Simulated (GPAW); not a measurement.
# Near-edge structure at the Cl K edge of CsGeCl3 (R3m), part 2 of 3

What does one-electron theory with a core hole give for the Cl K edge of CsGeCl3 (R3m)?

GPAW 26.7.0; X-ray absorption from dipole matrix elements to empty bands, plane-wave PAW LDA.

So far. Step 2 (The field without a hole): The mesh shows a gap of 2.69 eV, so the hole is first treated in a charged cell, without the excited electron. Step 3 (Spectrum without a core hole, Cl atom 3): Main maxima below 24 eV (height): 1.8 eV (1.91), 3.2 eV (2.20), 5.8 eV (1.15), 15.1 eV (1.23) and 21.7 eV (1.00). A K edge sees empty p states on the absorber.

## Step 5: Spectrum with FCH, Cl atom 3

The holes are 5.5 Å apart. In GPAW the data set carries the hole's charge, so charge=0 means a charged cell and charge=-1 a neutral one. The excited electron is left out and a uniform background balances the charge. After the field has converged, empty bands are computed with the density fixed and the dipole matrix elements are summed.

xas.py

```python
import numpy as np
from ase import Atoms
from ase.parallel import parprint, paropen
from gpaw import GPAW, PW, FermiDirac, Mixer, MixerDif, setup_paths
from gpaw.test import gen
setup_paths.insert(0, '.')
gen('Cl', name='fch1s', xcname='LDA', corehole=(1, 0, 1), write_xml=True)
from gpaw.mpi import world
world.barrier()

atoms = Atoms('CsGeCl3',
    cell=[[3.84681639, 2.22096048, 3.17830053],
     [-3.84681639, 2.22096048, 3.17830053],
     [0, -4.44192096, 3.17830053]],
    scaled_positions=[[0.99840335, 0.99840335, 0.99840335],
     [0.51553315, 0.51553315, 0.51553315],
     [0.94863817, 0.49671267, 0.49671267],
     [0.49671267, 0.94863817, 0.49671267],
     [0.49671267, 0.49671267, 0.94863817]],
    pbc=True)
atoms.calc = calc = GPAW(legacy_gpaw=True, mode=PW(430, force_complex_dtype=True), xc='LDA', setups={2: 'fch1s'},
    kpts={'size': (4, 4, 4), 'gamma': True}, occupations=FermiDirac(0.02),
    charge=0, mixer=Mixer(0.1, 5, 50), maxiter=150,
    convergence={'density': 0.0001, 'eigenstates': 1e-6}, txt='scf.txt')
energy = atoms.get_potential_energy() + calc.get_reference_energy()
ef = calc.get_fermi_level()
out = dict(energy=energy, fermi=ef, forces=atoms.get_forces().tolist())
parprint(f'all-electron energy {energy:.4f} eV, Fermi level {ef:.4f} eV')
ev = np.array([[calc.get_eigenvalues(k, s) for k in range(len(calc.get_ibz_k_points()))] for s in range(calc.get_number_of_spins())])
out['homo'], out['lumo'], out['counts'] = ev[ev < ef].max(), ev[ev > ef].min(), sorted(set((ev < ef).sum((0, 2)).tolist()))
out['filled'] = (ev[:, 0] < ef).sum(1).tolist()

from ase.units import Ha
from gpaw.xas import dipole_matrix_elements
nb = int(calc.get_number_of_electrons() / 2) + 100
top, nb = nb, nb + 8 + nb // 12
nscf = calc.fixed_density(kpts={'size': (4, 4, 4), 'gamma': True}, nbands=nb,
    convergence={'bands': top, 'eigenstates': 5e-3}, maxiter=60, txt='nscf.txt')
cell = atoms.cell.array
ops = [cell.T @ U.T @ np.linalg.inv(cell.T) for U in nscf.wfs.kd.symmetry.op_scc]
filled = [17]  # bands filled in the ground state, by spin
E = np.arange(-6, 34, 0.1)
fwhm = np.interp(E, [4, 25], [0.9, 3.5])
Y, X, zero, highest = 0, 0, 1e9, 1e9
for spin in range(nscf.get_number_of_spins()):
    wfs = nscf.wfs
    mine = wfs.bd.get_slice()  # this rank's bands
    A = dipole_matrix_elements(wfs.setups[2])
    eps = np.zeros((wfs.kd.nibzkpts, nb))
    d = np.zeros((3, A.shape[1], wfs.kd.nibzkpts, nb), complex)
    for kpt in wfs.kpt_u:
        if kpt.s == spin and 2 in kpt.P_ani:
            eps[kpt.k, mine] = kpt.eps_n * Ha
            d[:, :, kpt.k, mine] = (kpt.weight * wfs.nspins / 2) ** 0.5 * np.inner(A, kpt.P_ani[2])
    world.sum(eps)
    world.sum(d)
    T = np.einsum('amkn,bmkn->abkn', d, d.conj()).real
    T = sum(np.einsum('ai,ijkn,bj->abkn', R, T, R) for R in ops) / len(ops)
    empty = np.ones_like(eps, bool) & (np.arange(nb) >= filled[spin])
    zero, highest = min(zero, eps[empty].min()), min(highest, eps[:, top - 1].min())
    lines = [(eps, T, empty)] if spin == 0 else lines + [(eps, T, empty)]
for eps, T, empty in lines:
    f = np.einsum('aakn->akn', T).reshape(3, -1)
    x = eps.ravel() - zero
    w = np.interp(x, E, fwhm) / 2.35482
    g = np.exp(-0.5 * ((E[:, None] - x) / w) ** 2) / (w * (2 * np.pi) ** 0.5)
    Y = Y + (f * empty.ravel()) @ g.T
    X = X + (f * ~empty.ravel()) @ g.T
out.update(E=E.round(2).tolist(), xas=Y.tolist(), xes=X.tolist(), zero=zero, valid=highest - zero, nk=len(eps), nb=nb)
for i in range(0, len(E), 10):
    parprint(f'{E[i]:7.2f}', *(f'{v:10.3e}' for v in Y[:, i]))
import json
with paropen('out.json', 'w') as f:
    json.dump(out, f)
```

The run is started by

```sh
> OMP_NUM_THREADS=1 mpirun -n 4 gpaw python xas.py
```

Numbers of over 12 decimals in the logs are rounded to 6 here.

Output:

```text
Input parameters:
  convergence: {density: 0.0001,
                eigenstates: 1e-06}
  kpts: {gamma: True,
         size: (4, 4, 4)}
  maxiter: 150
  mixer: {backend: pulay,
          beta: 0.1,
          method: separate,
          nmaxold: 5,
          weight: 50}
  mode: {ecut: 430.0,
         force_complex_dtype: True,
         name: pw}
  occupations: {fixmagmom: False,
                name: fermi-dirac,
                width: 0.02}
  setups: {2: fch1s}

Initialize ...

[... PAW data sets ...]

Reference energy: -303373.402908  # eV

Spin-paired calculation

[... convergence settings ...]
Symmetries present (total): 1
  [... symmetry matrices ...]

64 k-points: 4 x 4 x 4 Monkhorst-Pack grid + [1/8,1/8,1/8]
36 k-points in the irreducible part of the Brillouin zone
       k-points in crystal coordinates                weights
   0:     0.00000000    0.00000000    0.00000000          1/64
   1:     0.00000000    0.00000000    0.25000000          2/64
   2:     0.00000000    0.00000000    0.50000000          1/64
   3:     0.00000000    0.25000000   -0.25000000          2/64
   4:     0.00000000    0.25000000    0.00000000          2/64
   5:     0.00000000    0.25000000    0.25000000          2/64
   6:     0.00000000    0.25000000    0.50000000          2/64
   7:     0.00000000    0.50000000    0.00000000          1/64
   8:     0.00000000    0.50000000    0.25000000          2/64
   9:     0.00000000    0.50000000    0.50000000          1/64
          ...
  35:     0.50000000    0.50000000    0.50000000          1/64

Wave functions: Plane wave expansion
  Cutoff energy: 430.000 eV
  Number of coefficients (min, max): 3281, 3314
  Pulay-stress correction: 0.000000 eV/Ang^3 (de/decut=0.000000)
  Using FFTW library
  Wavefunction extrapolation:
    Improved wavefunction reuse through dual PAW basis

Occupation numbers: Fermi-Dirac:
  width: 0.0200  # eV

Eigensolver
   Davidson(niter=2)

Densities:
  Coarse grid: 27*27*27 grid
  Fine grid: 54*54*54 grid
  Total Charge: 1.000000

Density mixing:
  Method: separate
  Backend: pulay
  Linear mixing parameter: 0.1
  old densities: 5
  Width of damping distribution: 1.1
  Damping of long wavelength oscillations: 50

[... Hamiltonian set-up ...]
Number of atoms: 5
Number of atomic orbitals: 21
Number of bands in calculation: 21
Number of valence electrons: 34
Bands to converge: occupied

... initialized

Initializing position-dependent things.

Density initialized from atomic densities
Creating initial wave functions:
  21 bands from LCAO basis set

            Cs

         Cl      Cl

           Cle

Atomic positions and initial magnetic moments

Positions:
   0 Cs    -0.000000    0.000000    9.519678    ( 0.0000,  0.0000,  0.0000)
   1 Ge     0.000000   -0.000000    4.915558    ( 0.0000,  0.0000,  0.0000)
   2 Cl     1.738474    1.003709    6.172461    ( 0.0000,  0.0000,  0.0000)
   3 Cl    -1.738474    1.003709    6.172461    ( 0.0000,  0.0000,  0.0000)
   4 Cl     0.000000   -2.007417    6.172461    ( 0.0000,  0.0000,  0.0000)

Unit cell:
           periodic     x           y           z      points  spacing
  1. axis:    yes    3.846816    2.220960    3.178301    27     0.2023
  2. axis:    yes   -3.846816    2.220960    3.178301    27     0.2023
  3. axis:    yes    0.000000   -4.441921    3.178301    27     0.2023

  Lengths:   5.461891   5.461891   5.461891
  Angles:   89.546228  89.546228  89.546228

Effective grid spacing dv^(1/3) = 0.2023

iter:   1   -36.039308
iter:   2   -35.394245   -1.65  -1.11
iter:   3   -34.004850   -1.40  -1.18
iter:   4   -33.974416   -2.72  -1.50
iter:   5   -33.924643   -2.67  -1.57
iter:   6   -33.901691   -2.89  -2.00
iter:   7   -33.899540   -3.59  -2.22
iter:   8   -33.898945c  -4.40  -2.70
iter:   9   -33.898950c  -5.06  -2.79
iter:  10   -33.898886c  -5.01  -2.92
iter:  11   -33.898874c  -6.06c -3.39
iter:  12   -33.898874c  -6.80c -3.41
iter:  13   -33.898879c  -6.37c -3.45
iter:  14   -33.898879c  -7.09c -3.64
iter:  15   -33.898876c  -6.37c -3.70
iter:  16   -33.898875c  -7.29c -4.06c

Converged after 16 iterations.

Dipole moment: (0.675621, 0.390020, 19.119084) |e|*Ang

Energy contributions relative to reference atoms: (reference = -303373.402908)

Kinetic:         +5.267025
Potential:      -22.307717
External:        +0.000000
XC:             -16.952399
Entropy (-ST):   -0.000000
Local:           +0.094216
SIC:             +0.000000
--------------------------
Free energy:    -33.898875
Extrapolated:   -33.898875

Showing only first 2 kpts
 Kpt  Band  Eigenvalues  Occupancy
  0    15      0.37118    2.00000
  0    16      0.44396    2.00000
  0    17      5.83898    0.00000
  0    18      6.38415    0.00000

  1    15      0.21344    2.00000
  1    16      0.53756    2.00000
  1    17      6.09274    0.00000
[...]
Fermi level: 2.50750

Gap: 1.550 eV
Transition (v -> c):
  (s=0, k=35, n=16, [0.50, 0.50, 0.50]) -> (s=0, k=35, n=17, [0.50, 0.50, 0.50])
No difference between direct/indirect transitions

Forces in eV/Ang:
  0 Cs    0.03373    0.01947    0.00501
  1 Ge   -1.74768   -1.00904   -0.44644
  2 Cl    1.20260    0.69431    0.90338
  3 Cl    0.42696   -0.14817   -0.22651
  4 Cl    0.08517    0.44392   -0.22644
Scalar-relativistic atomic LDA calculation for Cl (Chlorine, Z=17)
Core hole in 1s state (1s occupation: 1.0)
450 radial gridpoints.
|------------------------------------------------|
|------------------------------------------------|
[... the atom generator's iteration count ...]

Energy contributions:
-------------------------
Kinetic:     +356.732518
XC:           -22.239746
Potential:   -690.338691
-------------------------
Total:       -355.845919

state      eigenvalue         ekin         rmax
-----------------------------------------------
1s^1.0 :  -107.726002   141.772241        0.059
2s^2.0 :   -10.972790    23.767707        0.349
2p^6.0 :    -8.968435    23.615349        0.282
3s^2.0 :    -1.303438     4.240034        1.185
3p^5.0 :    -0.820961     3.450540        1.257
-----------------------------------------------
(units: Bohr and Hartree)

Generating PAW setup
Kinetic energy of the core from tauc = 331.998599
Cutoffs:
rc(s)=1.500
rc(p)=1.500
rc(d)=1.500
rc(vbar)=1.350
rc(comp)=1.500
rc(nct)=1.500

Kinetic energy of the core states: 330.999752
Charge: 1.0
Core electrons: 9.0
Valence electrons: 7.0
Pseudo-core charge: 0.090694
Shape function alpha=4.444
Pseudo-electron charge 7.494753
state    eigenvalue         norm
--------------------------------
3s(2) :    -1.303438     1.198160
*s    :    -0.303438
3p(5) :    -0.820961     1.001548
*p    :     0.179039
*d    :     0.000000
--------------------------------

Diagonalizing with gridspacing h=0.050

state   all-electron     PAW
-------------------------------
3s:      -1.303438    -1.304343
3p:      -0.820961    -0.822054
*d:                   -0.151956
*f:                   -0.015229
-------------------------------
all-electron energy -303407.3018 eV, Fermi level 2.5075 eV
[...]
31.00  1.667e-06  1.642e-06  1.753e-06
  32.00  1.507e-06  1.476e-06  1.568e-06
  33.00  1.440e-06  1.445e-06  1.518e-06
```

It took 44 s on 4 MPI ranks of Intel Xeon Platinum 8488C (Sapphire Rapids), shared host; peak memory 0.35 GiB; 2.9 min of CPU time.

The Cl K spectrum, Cl atom 3, full core hole (charged cell) (energy from the lowest empty level; intensity scaled to a mean of 1 over the first 20 eV; polarised curves are means over the symmetry-equivalent atoms):

```
E (eV)  isotropic  ε ⊥ c  ε ∥ c
  -2.0       0.00   0.00   0.00
  -1.5       0.00   0.00   0.00
  -1.0       0.00   0.00   0.00
  -0.5       0.01   0.01   0.01
   0.0       0.07   0.08   0.07
   0.5       0.31   0.32   0.27
   1.0       1.09   1.12   1.01
   1.5       1.52   1.56   1.46
   2.0       1.39   1.41   1.33
   2.5       1.54   1.57   1.49
   3.0       0.79   0.80   0.78
   3.5       0.48   0.49   0.48
   4.0       0.85   0.84   0.85
   4.5       1.11   1.15   1.01
   5.0       1.21   1.29   1.06
   5.5       1.07   1.11   0.99
   6.0       1.03   1.02   1.03
   6.5       1.08   1.08   1.08
   7.0       0.99   1.00   0.97
   7.5       0.85   0.85   0.85
   8.0       0.73   0.73   0.73
   8.5       0.67   0.68   0.66
   9.0       0.65   0.67   0.63
   9.5       0.65   0.67   0.63
  10.0       0.68   0.70   0.65
  10.5       0.74   0.76   0.70
  11.0       0.83   0.85   0.78
  11.5       0.88   0.90   0.84
  12.0       0.91   0.92   0.89
  12.5       0.93   0.93   0.94
  13.0       1.00   0.98   1.03
  13.5       1.11   1.08   1.18
  14.0       1.24   1.18   1.35
  14.5       1.33   1.26   1.47
  15.0       1.36   1.28   1.52
  15.5       1.33   1.27   1.47
  16.0       1.28   1.23   1.36
  16.5       1.21   1.19   1.24
  17.0       1.14   1.14   1.13
  17.5       1.08   1.10   1.05
  18.0       1.05   1.07   1.01
  18.5       1.05   1.07   1.00
  19.0       1.06   1.08   1.02
  19.5       1.09   1.11   1.04
  20.0       1.12   1.15   1.07
  20.5       1.14   1.17   1.08
  21.0       1.15   1.19   1.09
  21.5       1.15   1.18   1.09
  22.0       1.14   1.16   1.08
  22.5       1.11   1.13   1.07
  23.0       1.08   1.09   1.05
  23.5       1.05   1.05   1.04
  24.0       1.03   1.03   1.03
  24.5       1.03   1.02   1.04
  25.0       1.04   1.03   1.06
  25.5       1.06   1.05   1.09
  26.0       1.09   1.07   1.12
  26.5       1.12   1.10   1.17
  27.0       1.16   1.12   1.22
  27.5       1.19   1.15   1.27
  28.0       1.22   1.17   1.31
  28.5       1.23   1.18   1.33
  29.0       1.23   1.18   1.32
  29.5       1.20   1.16   1.28
  30.0       1.16   1.12   1.22
  30.5       1.10   1.07   1.15
  31.0       1.04   1.02   1.08
  31.5       0.98   0.96   1.01
  32.0       0.93   0.92   0.96
```

Main maxima below 24 eV (height): 1.4 eV (1.54), 2.4 eV (1.58), 5.0 eV (1.21), 6.5 eV (1.08), 15.0 eV (1.36) and 21.2 eV (1.15). 

The hole costs E(hole) − E(ground) = 2821.69 eV, and the lowest empty level of the hole cell on the spectrum's mesh lies at 3.56 eV, which puts the zero at 2825.24 eV. One term is added: -17.80 eV, since the hole is spin-paired here and a spin-polarised one costs that much less in the free atom (computed apart). The photon energy is then 2807.44 eV. The functional and the charged cell's background leave an error in such absolute values: in the free atom LDA prices this hole 9.7 eV below PBE (computed apart), and PBE is itself good to a few eV.

## Step 6: Spectrum with HCH, Cl atom 3

The holes are 5.5 Å apart. The data set carries half a charge, which charge=0 leaves uncompensated but for the background. Half a hole is Slater's transition state, a compromise that weakens the attraction. After the field has converged, empty bands are computed with the density fixed and the dipole matrix elements are summed.

Changed against the first core-hole run: core hole from full to half.

xas.py: that of step 5 with these lines changed.

```diff
@@ -6,3 +6,3 @@
 setup_paths.insert(0, '.')
-gen('Cl', name='fch1s', xcname='LDA', corehole=(1, 0, 1), write_xml=True)
+gen('Cl', name='hch1s', xcname='LDA', corehole=(1, 0, 0.5), write_xml=True)
 from gpaw.mpi import world
@@ -20,3 +20,3 @@
     pbc=True)
-atoms.calc = calc = GPAW(legacy_gpaw=True, mode=PW(430, force_complex_dtype=True), xc='LDA', setups={2: 'fch1s'},
+atoms.calc = calc = GPAW(legacy_gpaw=True, mode=PW(430, force_complex_dtype=True), xc='LDA', setups={2: 'hch1s'},
     kpts={'size': (4, 4, 4), 'gamma': True}, occupations=FermiDirac(0.02),
```

Output:

```text
Input parameters:
  convergence: {density: 0.0001,
                eigenstates: 1e-06}
  kpts: {gamma: True,
         size: (4, 4, 4)}
  maxiter: 150
  mixer: {backend: pulay,
          beta: 0.1,
          method: separate,
          nmaxold: 5,
          weight: 50}
  mode: {ecut: 430.0,
         force_complex_dtype: True,
         name: pw}
  occupations: {fixmagmom: False,
                name: fermi-dirac,
[...]
*p    :     0.446985
*d    :     0.000000
--------------------------------

Diagonalizing with gridspacing h=0.050

state   all-electron     PAW
-------------------------------
3s:      -1.016569    -1.017370
3p:      -0.553015    -0.553825
*d:                   -0.016623
*f:                    0.032295
-------------------------------
all-electron energy -304840.6287 eV, Fermi level 2.9914 eV
[...]
32.00  1.650e-06  1.627e-06  1.751e-06
  33.00  1.563e-06  1.573e-06  1.680e-06
[key lines of the parts left out:]
Converged after 17 iterations.
Dipole moment: (0.342638, 0.197772, 18.860842) |e|*Ang
Free energy:    -25.412824
Fermi level: 2.99139
```

The job ended after 44 s (4 MPI ranks; peak memory 0.35 GiB).

```
E (eV)  first run  this run
  -2.0       0.00      0.00
  -1.0       0.00      0.00
   0.0       0.07      0.12
   1.0       1.09      0.87
   2.0       1.39      1.45
   3.0       0.79      1.56
   4.0       0.85      1.12
   5.0       1.21      1.08
   6.0       1.03      1.07
   7.0       0.99      0.87
   8.0       0.73      0.62
   9.0       0.65      0.59
  10.0       0.68      0.71
  11.0       0.83      0.86
  12.0       0.91      0.86
  13.0       1.00      0.93
  14.0       1.24      1.16
  15.0       1.36      1.31
  16.0       1.28      1.23
  17.0       1.14      1.04
  18.0       1.05      0.94
  19.0       1.06      0.98
  20.0       1.12      1.04
  21.0       1.15      1.08
  22.0       1.14      1.08
  23.0       1.08      1.02
  24.0       1.03      0.96
  25.0       1.04      0.96
  26.0       1.09      1.01
  27.0       1.16      1.08
  28.0       1.22      1.14
  29.0       1.23      1.15
  30.0       1.16      1.09
  31.0       1.04      0.99
  32.0       0.93      0.89
```

The scaled spectrum changes by 16 % r.m.s. The highest intensity below 16 eV goes from 2.4 eV (1.58) to 2.7 eV (1.73).

## Step 7: Reference energy of the cell

The cutoff changes for the next run, so it gets a reference energy of its own.

scf.py

```python
import numpy as np
from ase import Atoms
from ase.parallel import parprint, paropen
from gpaw import GPAW, PW, FermiDirac, Mixer, MixerDif, setup_paths
from gpaw.test import gen
setup_paths.insert(0, '.')
gen('Cl', name='nch1s', xcname='LDA', corehole=(1, 0, 0), write_xml=True)
from gpaw.mpi import world
world.barrier()

atoms = Atoms('CsGeCl3',
    cell=[[3.84681639, 2.22096048, 3.17830053],
     [-3.84681639, 2.22096048, 3.17830053],
     [0, -4.44192096, 3.17830053]],
    scaled_positions=[[0.99840335, 0.99840335, 0.99840335],
     [0.51553315, 0.51553315, 0.51553315],
     [0.94863817, 0.49671267, 0.49671267],
     [0.49671267, 0.94863817, 0.49671267],
     [0.49671267, 0.49671267, 0.94863817]],
    pbc=True)
atoms.calc = calc = GPAW(legacy_gpaw=True, mode=PW(600, force_complex_dtype=True), xc='LDA', setups={2: 'nch1s'},
    kpts={'size': (4, 4, 4), 'gamma': True}, occupations=FermiDirac(0.02),
    charge=0, mixer=Mixer(0.1, 5, 50), maxiter=150,
    convergence={'density': 0.0001, 'eigenstates': 1e-6}, txt='scf.txt')
energy = atoms.get_potential_energy() + calc.get_reference_energy()
ef = calc.get_fermi_level()
out = dict(energy=energy, fermi=ef, forces=atoms.get_forces().tolist())
parprint(f'all-electron energy {energy:.4f} eV, Fermi level {ef:.4f} eV')
ev = np.array([[calc.get_eigenvalues(k, s) for k in range(len(calc.get_ibz_k_points()))] for s in range(calc.get_number_of_spins())])
out['homo'], out['lumo'], out['counts'] = ev[ev < ef].max(), ev[ev > ef].min(), sorted(set((ev < ef).sum((0, 2)).tolist()))
out['filled'] = (ev[:, 0] < ef).sum(1).tolist()
import json
with paropen('out.json', 'w') as f:
    json.dump(out, f)
```

The run is started by

```sh
> OMP_NUM_THREADS=1 mpirun -n 4 gpaw python scf.py
```

Output:

```text
Input parameters:
  convergence: {density: 0.0001,
                eigenstates: 1e-06}
  kpts: {gamma: True,
         size: (4, 4, 4)}
  maxiter: 150
  mixer: {backend: pulay,
          beta: 0.1,
          method: separate,
          nmaxold: 5,
          weight: 50}
  mode: {ecut: 600.0,
         force_complex_dtype: True,
         name: pw}
  occupations: {fixmagmom: False,
                name: fermi-dirac,
[...]
3s(2) :    -0.760282     1.143215
*s    :     0.239718
3p(5) :    -0.319739     1.008389
*p    :     0.680261
*d    :     0.000000
--------------------------------

Diagonalizing with gridspacing h=0.050

state   all-electron     PAW
-------------------------------
3s:      -0.760282    -0.760987
3p:      -0.319739    -0.320416
*d:                    0.046341
*f:                    0.076040
-------------------------------
all-electron energy -306229.0665 eV, Fermi level 3.5622 eV
[key lines of the parts left out:]
Converged after 14 iterations.
Dipole moment: (-0.000000, 0.000000, 18.599998) |e|*Ang
Free energy:    -19.594567
Fermi level: 3.56225
```

Elapsed: 12 s, on 4 MPI ranks; peak memory 0.25 GiB; 47 s of CPU time.

Reference energy: -306229.067 eV with the cores included.

(Continued in part 3 of 3.)

[Banner, clock and machine lines of the logs are left out without a mark of their own.]

[Logs are printed without paths, hosts, clocks, repeated set-up lines and the standing remarks that a program may print on its own settings, such as how far it seeks lower states.]

[Hosts, paths, dates, database ids (printed as entryN), source tags and the programs' standing remarks are cut or masked in the printed files.]

[Lists of maxima count a maximum above −3 eV only where it reaches 4 % of the highest in the window and stands out from its surroundings by 2 % of it (1.5 % where it reaches 55 %); shoulders and weaker maxima are passed over, and of the rest the first, up to two pre-edge ones and the few strongest are named.]
